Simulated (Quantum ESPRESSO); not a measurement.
## Band extrema and thermoelectric coefficients of BN

Aim: where do the bands of BN have their extrema, how heavy are electrons and holes, and what Seebeck coefficient follows?

Main program and level: Quantum ESPRESSO 7.5; DFT PBEsol, scalar-relativistic, plane waves, GBRV ultrasoft pseudopotentials.

### 1. Set-up

It takes space group F-43m (No. 216, cubic). Conventional cell: a = 3.616 Å, b = 3.616 Å, c = 3.616 Å, α = 90.00°, β = 90.00°, γ = 90.00°. B has 4 N at 1.57 Å nearest. Nearest to N lie 4 B at 1.57 Å. Farther neighbours and most contacts between anions are not listed.

Structure file:

```cif
data_structure
_symmetry_space_group_name_H-M 'F-43m'
_symmetry_Int_Tables_number 216
_cell_length_a 3.6160
_cell_length_b 3.6160
_cell_length_c 3.6160
_cell_angle_alpha 90.000
_cell_angle_beta 90.000
_cell_angle_gamma 90.000
_cell_volume 47.28
loop_
_atom_site_label
_atom_site_type_symbol
_atom_site_symmetry_multiplicity
_atom_site_Wyckoff_symbol
_atom_site_fract_x
_atom_site_fract_y
_atom_site_fract_z
_atom_site_occupancy
B1 B 4 a 0.00000 0.00000 0.00000 1
N1 N 4 d 0.25000 0.25000 0.75000 1
```

### 2. A first look on a coarse mesh

A cheap first run: it tells metal from semiconductor and sets the mesh and the occupations of what follows.

File probe.in:

```
&control
   calculation = 'scf'
   prefix = 'x'
   outdir = './tmp'
   pseudo_dir = './pseudo'
   tprnfor = .true.
   tstress = .true.
   verbosity = 'high'
/
&system
   ibrav = 0
   nat = 2
   ntyp = 2
   ecutwfc = 45.0
   ecutrho = 270.0
   occupations = 'smearing'
   smearing = 'gaussian'
   degauss = 0.01
/
&electrons
   conv_thr = 1.0d-07
   mixing_beta = 0.7
   electron_maxstep = 100
/
ATOMIC_SPECIES
 B      10.8100  B.upf
 N      14.0070  N.upf
CELL_PARAMETERS angstrom
     0.000000000    1.808000000    1.808000000
     1.808000000    0.000000000    1.808000000
     1.808000000    1.808000000    0.000000000
ATOMIC_POSITIONS crystal
 B      0.000000000   0.000000000   0.000000000
 N      0.250000000   0.250000000   0.250000000
K_POINTS automatic
 8 8 8 0 0 0
```

Started as:

```bash
> OMP_NUM_THREADS=1 mpirun -n 4 pw.x -nk 4 -in probe.in > probe.out
```

The log of the run:

```text
Program PWSCF v.7.5

     This program is part of the open-source Quantum ESPRESSO suite
     for quantum simulation of materials; please cite
         "P. Giannozzi et al., J. Phys.:Condens. Matter 21 395502 (2009);
         "P. Giannozzi et al., J. Phys.:Condens. Matter 29 465901 (2017);
         "P. Giannozzi et al., J. Chem. Phys. 152 154105 (2020);
     in publications or presentations arising from this work. More details at

     Message from routine setup:
     using ibrav=0 with symmetry is DISCOURAGED, use correct ibrav instead

     G-vector sticks info
     --------------------
     sticks:   dense  smooth     PW     G-vecs:    dense   smooth      PW
     Sum         433     295     97                 5961     3287     645

     Using Slab Decomposition

     bravais-lattice index     =            0
     lattice parameter (alat)  =       4.8318  a.u.
     unit-cell volume          =      79.7667 (a.u.)^3
     number of atoms/cell      =            2
     number of atomic types    =            2
     number of electrons       =         8.00
     number of Kohn-Sham states=            8
     kinetic-energy cutoff     =      45.0000  Ry
     charge density cutoff     =     270.0000  Ry
     scf convergence threshold =      1.0E-07
     mixing beta               =       0.7000
     number of iterations used =            8  plain     mixing
     Exchange-correlation= SLA  PW   PSX  PSC
                           (   1   4  10   8   0   0   0)

     celldm(1)=   4.831837  celldm(2)=   0.000000  celldm(3)=   0.000000
     celldm(4)=   0.000000  celldm(5)=   0.000000  celldm(6)=   0.000000

     crystal axes: (cart. coord. in units of alat)
               a(1) = (   0.000000   0.707107   0.707107 )
               a(2) = (   0.707107   0.000000   0.707107 )
               a(3) = (   0.707107   0.707107   0.000000 )

     reciprocal axes: (cart. coord. in units 2 pi/alat)
               b(1) = ( -0.707107  0.707107  0.707107 )
               b(2) = (  0.707107 -0.707107  0.707107 )
               b(3) = (  0.707107  0.707107 -0.707107 )

     PseudoPot. # 1 for B  read from file:
     ./pseudo/B.upf
     Pseudo is Ultrasoft + core correction, Zval =  3.0
     Using radial grid of  781 points,  4 beta functions with:
                l(1) =   0
                l(2) =   0
                l(3) =   1
                l(4) =   1
     Q(r) pseudized with  8 coefficients,  rinner =    1.100   1.100   1.100

     PseudoPot. # 2 for N  read from file:
     ./pseudo/N.upf
     Pseudo is Ultrasoft + core correction, Zval =  5.0
     Using radial grid of  729 points,  4 beta functions with:
                l(1) =   0
                l(2) =   0
                l(3) =   1
                l(4) =   1
     Q(r) pseudized with  8 coefficients,  rinner =    0.900   0.900   0.900

     atomic species   valence    mass     pseudopotential
     B                 3.00    10.81000     B ( 1.00)
     N                 5.00    14.00700     N ( 1.00)

     24 Sym. Ops. (no inversion) found

                                    s                        frac. trans.

      isym =  1     identity

 cryst.   s( 1) = (     1          0          0      )
                  (     0          1          0      )
                  (     0          0          1      )

 cart.    s( 1) = (  1.0000000 -0.0000000  0.0000000 )
                  ( -0.0000000  1.0000000  0.0000000 )
                  ( -0.0000000  0.0000000  1.0000000 )

      isym =  2     180 deg rotation - cart. axis [0,0,1]

 cryst.   s( 2) = (     0          1         -1      )
                  (     1          0         -1      )
                  (     0          0         -1      )

 cart.    s( 2) = ( -1.0000000  0.0000000  0.0000000 )
                  (  0.0000000 -1.0000000  0.0000000 )
                  (  0.0000000 -0.0000000  1.0000000 )

      isym =  3     180 deg rotation - cart. axis [0,1,0]

 cryst.   s( 3) = (     0         -1          1      )
                  (     0         -1          0      )
                  (     1         -1          0      )

 cart.    s( 3) = ( -1.0000000 -0.0000000 -0.0000000 )
                  (  0.0000000  1.0000000 -0.0000000 )
                  (  0.0000000  0.0000000 -1.0000000 )

      isym =  4     180 deg rotation - cart. axis [1,0,0]

 cryst.   s( 4) = (    -1          0          0      )
                  (    -1          0          1      )
                  (    -1          1          0      )

 cart.    s( 4) = (  1.0000000  0.0000000 -0.0000000 )
                  ( -0.0000000 -1.0000000 -0.0000000 )
                  ( -0.0000000 -0.0000000 -1.0000000 )

      isym =  5     120 deg rotation - cart. axis [-1,-1,-1]

 cryst.   s( 5) = (     0          0          1      )
[...]
cart.    s( 5) = (  0.0000000  1.0000000 -0.0000000 )
[...]
isym =  6     120 deg rotation - cart. axis [-1,1,1]

 cryst.   s( 6) = (     1         -1          0      )
[...]
cart.    s( 6) = ( -0.0000000 -1.0000000 -0.0000000 )
[...]
isym =  7     120 deg rotation - cart. axis [1,1,-1]

 cryst.   s( 7) = (    -1          1          0      )
[...]
cart.    s( 7) = ( -0.0000000  1.0000000  0.0000000 )
[...]
isym =  8     120 deg rotation - cart. axis [1,-1,1]

 cryst.   s( 8) = (     0          0         -1      )
[...]
cart.    s( 8) = (  0.0000000 -1.0000000  0.0000000 )
[...]
isym =  9     120 deg rotation - cart. axis [1,1,1]

 cryst.   s( 9) = (     0          1          0      )
[...]
cart.    s( 9) = ( -0.0000000  0.0000000  1.0000000 )
[...]
isym = 10     120 deg rotation - cart. axis [-1,1,-1]

 cryst.   s(10) = (    -1          0          1      )
[...]
cart.    s(10) = (  0.0000000 -0.0000000  1.0000000 )
[...]
isym = 11     120 deg rotation - cart. axis [1,-1,-1]

 cryst.   s(11) = (     1          0         -1      )
[...]
cart.    s(11) = (  0.0000000  0.0000000 -1.0000000 )
[...]
isym = 12     120 deg rotation - cart. axis [-1,-1,1]

 cryst.   s(12) = (     0         -1          0      )
[...]
cart.    s(12) = ( -0.0000000 -0.0000000 -1.0000000 )
[...]
isym = 13     inv. 180 deg rotation - cart. axis [1,1,0]

 cryst.   s(13) = (     1          0         -1      )
[...]
cart.    s(13) = (  0.0000000 -1.0000000  0.0000000 )
[...]
k = 0.3536 0.1768-0.1768 (   397 PWs)   bands (ev):

    -6.2682   3.4168   8.5832   8.8319  20.0313  22.6268  23.1823  24.9372

     occupation numbers
     1.0000   1.0000   1.0000   1.0000   0.0000   0.0000   0.0000   0.0000

          k =-0.2652-0.4419 0.4419 (   405 PWs)   bands (ev):

[...]
occupation numbers
[...]
k =-0.1768-0.3536 0.3536 (   406 PWs)   bands (ev):

[...]
occupation numbers
[...]
k =-0.0884-0.2652 0.2652 (   402 PWs)   bands (ev):

[...]
occupation numbers
[...]
k = 0.0000-0.1768 0.1768 (   399 PWs)   bands (ev):

[...]
occupation numbers
[...]
k = 0.3536 0.0000 0.0000 (   415 PWs)   bands (ev):

[...]
occupation numbers
[...]
k = 0.4419 0.0884-0.0884 (   410 PWs)   bands (ev):

[...]
occupation numbers
[...]
k =-0.1768-0.5303 0.5303 (   412 PWs)   bands (ev):

[...]
occupation numbers
[...]
k =-0.0884-0.4419 0.4419 (   408 PWs)   bands (ev):

[...]
occupation numbers
[...]
k = 0.0000-0.3536 0.3536 (   407 PWs)   bands (ev):

[...]
k = 0.5303-0.0000 0.0000 (   416 PWs)   bands (ev):

[...]
k =-0.0884-0.6187 0.6187 (   413 PWs)   bands (ev):

[...]
k = 0.0000-0.5303 0.5303 (   409 PWs)   bands (ev):

[...]
k =-0.7071 0.0000 0.0000 (   412 PWs)   bands (ev):

[...]
k = 0.3536 0.1768 0.0000 (   407 PWs)   bands (ev):

[...]
occupation numbers
[...]
k =-0.2652-0.4419 0.6187 (   408 PWs)   bands (ev):

[...]
occupation numbers
[...]
k =-0.1768-0.3536 0.5303 (   414 PWs)   bands (ev):

[...]
occupation numbers
[...]
k =-0.1768-0.5303 0.7071 (   410 PWs)   bands (ev):

[...]
occupation numbers
[...]
k =-0.0884-0.4419 0.6187 (   406 PWs)   bands (ev):

    -3.5569   2.6379   4.4890   6.1920  19.2922  23.9105  25.2223  27.7525

     occupation numbers
     1.0000   1.0000   1.0000   1.0000   0.0000   0.0000   0.0000   0.0000

          k = 0.0000-0.3536 0.5303 (   405 PWs)   bands (ev):

    -3.8812   2.7748   4.2344   6.9651  20.3261  23.2028  25.7278  27.5836

     occupation numbers
     1.0000   1.0000   1.0000   1.0000   0.0000   0.0000   0.0000   0.0000

          k =-0.7071 0.1768-0.0000 (   412 PWs)   bands (ev):

    -3.3241   2.5744   5.2862   5.3644  17.4791  21.8806  27.3138  28.5077

     occupation numbers
     1.0000   1.0000   1.0000   1.0000   0.0000   0.0000   0.0000   0.0000

          k =-0.7071 0.3536 0.0000 (   396 PWs)   bands (ev):

    -3.1548   3.5199   4.0691   4.5313  20.5532  24.3849  25.4395  25.7688

     occupation numbers
     1.0000   1.0000   1.0000   1.0000   0.0000   0.0000   0.0000   0.0000

     the Fermi energy is    12.4950 ev

!    total energy              =     -26.64804965 Ry
     estimated scf accuracy    <          2.7E-09 Ry
     smearing contrib. (-TS)   =      -0.00000000 Ry
     internal energy E=F+TS    =     -26.64804965 Ry

     The total energy is F=E-TS. E is the sum of the following terms:
     one-electron contribution =       4.58973534 Ry
     hartree contribution      =       3.56093271 Ry
     xc contribution           =      -8.46521630 Ry
     ewald contribution        =     -26.33350139 Ry

     convergence has been achieved in   6 iterations

     Forces acting on atoms (cartesian axes, Ry/au):

     atom    1 type  1   force =    -0.00000000    0.00000000   -0.00000000
     atom    2 type  2   force =     0.00000000   -0.00000000    0.00000000
     The non-local contrib.  to forces
     atom    1 type  1   force =    -0.00000000    0.00000000   -0.00000000
     atom    2 type  2   force =     0.00000000   -0.00000000   -0.00000000
     The ionic contribution  to forces
     atom    1 type  1   force =     0.00000000    0.00000000    0.00000000
     atom    2 type  2   force =    -0.00000000    0.00000000   -0.00000000
     The local contribution  to forces
     atom    1 type  1   force =    -0.00000000   -0.00000000   -0.00000000
     atom    2 type  2   force =     0.00000000    0.00000000    0.00000000
     The core correction contribution to forces
     atom    1 type  1   force =     0.00000000    0.00000000   -0.00000000
     atom    2 type  2   force =     0.00000000    0.00000000   -0.00000000
     The Hubbard contrib.    to forces
     atom    1 type  1   force =     0.00000000    0.00000000    0.00000000
     atom    2 type  2   force =     0.00000000    0.00000000    0.00000000
     The SCF correction term to forces
     atom    1 type  1   force =    -0.00000000    0.00000000   -0.00000000
     atom    2 type  2   force =     0.00000000    0.00000000    0.00000000

     Total force =     0.000000     Total SCF correction =     0.000000

     Computing stress (Cartesian axis) and pressure

          total   stress  (Ry/bohr**3)                   (kbar)     P=      -26.98
  -0.00018337  -0.00000000  -0.00000000          -26.98       -0.00       -0.00
  -0.00000000  -0.00018337  -0.00000000           -0.00      -26.98       -0.00
  -0.00000000  -0.00000000  -0.00018337           -0.00       -0.00      -26.98

     kinetic stress (kbar)  18496.61      0.00      0.00
                                0.00  18496.61      0.00
                                0.00      0.00  18496.61

     local   stress (kbar)  -3720.94      0.00      0.00
                                0.00  -3720.94      0.00
                                0.00      0.00  -3720.94

     nonloc. stress (kbar)   3733.97     -0.00     -0.00
                               -0.00   3733.97      0.00
                               -0.00      0.00   3733.97

     hartree stress (kbar)   2189.01     -0.00     -0.00
                               -0.00   2189.01      0.00
                               -0.00      0.00   2189.01

     exc-cor stress (kbar)  -2537.90     -0.00      0.00
                               -0.00  -2537.90      0.00
                                0.00      0.00  -2537.90

     corecor stress (kbar)  -1999.73     -0.00      0.00
                               -0.00  -1999.73     -0.00
                                0.00     -0.00  -1999.73

     ewald   stress (kbar) -16188.00     -0.00      0.00
                               -0.00 -16188.00      0.00
                                0.00      0.00 -16188.00

     hubbard stress (kbar)      0.00      0.00      0.00
                                0.00      0.00      0.00
                                0.00      0.00      0.00

     DFT-D   stress (kbar)      0.00      0.00      0.00
[...]
XDM     stress (kbar)      0.00      0.00      0.00
[...]
dft-nl  stress (kbar)      0.00      0.00      0.00
                                0.00      0.00      0.00
                                0.00      0.00      0.00

     TS-vdW  stress (kbar)      0.00      0.00      0.00
                                0.00      0.00      0.00
                                0.00      0.00      0.00

     MDB     stress (kbar)      0.00      0.00      0.00
                                0.00      0.00      0.00
                                0.00      0.00      0.00

     3D-RISM stress (kbar)      0.00      0.00      0.00
                                0.00      0.00      0.00
                                0.00      0.00      0.00

     Writing all to output data dir ./tmp/x.save/ :
     XML data file, charge density, pseudopotentials, collected wavefunctions

   JOB DONE.
```

Wall time 1.2 s (4 MPI ranks of Arm Neoverse V2, shared host); peak memory 0.08 GiB.

A gap read on the k-mesh alone can miss the band edges.

Numbers from this step:

```yaml
free_energy: -362.5652 eV
energy_per_atom: -181.2826 eV
volume_per_atom: 5.910 Å³
pressure: -2.698 GPa
gap_on_the_ground_state_mesh: 4.284 eV
```

The cell starts stretched (-2.7 GPa), and the mesh shows a gap of 4.28 eV.

(Part 1 of 5 ends here.)

[Launcher and loader lines and one remark on files are left out of these logs.]

[Logs are printed without paths, hosts, clocks, repeated set-up lines and the standing remarks that a program may print on its own settings, such as how far it seeks lower states.]

[Hosts, paths, dates, database ids (printed as entryN), source tags and the programs' standing remarks are cut or masked in the printed files.]
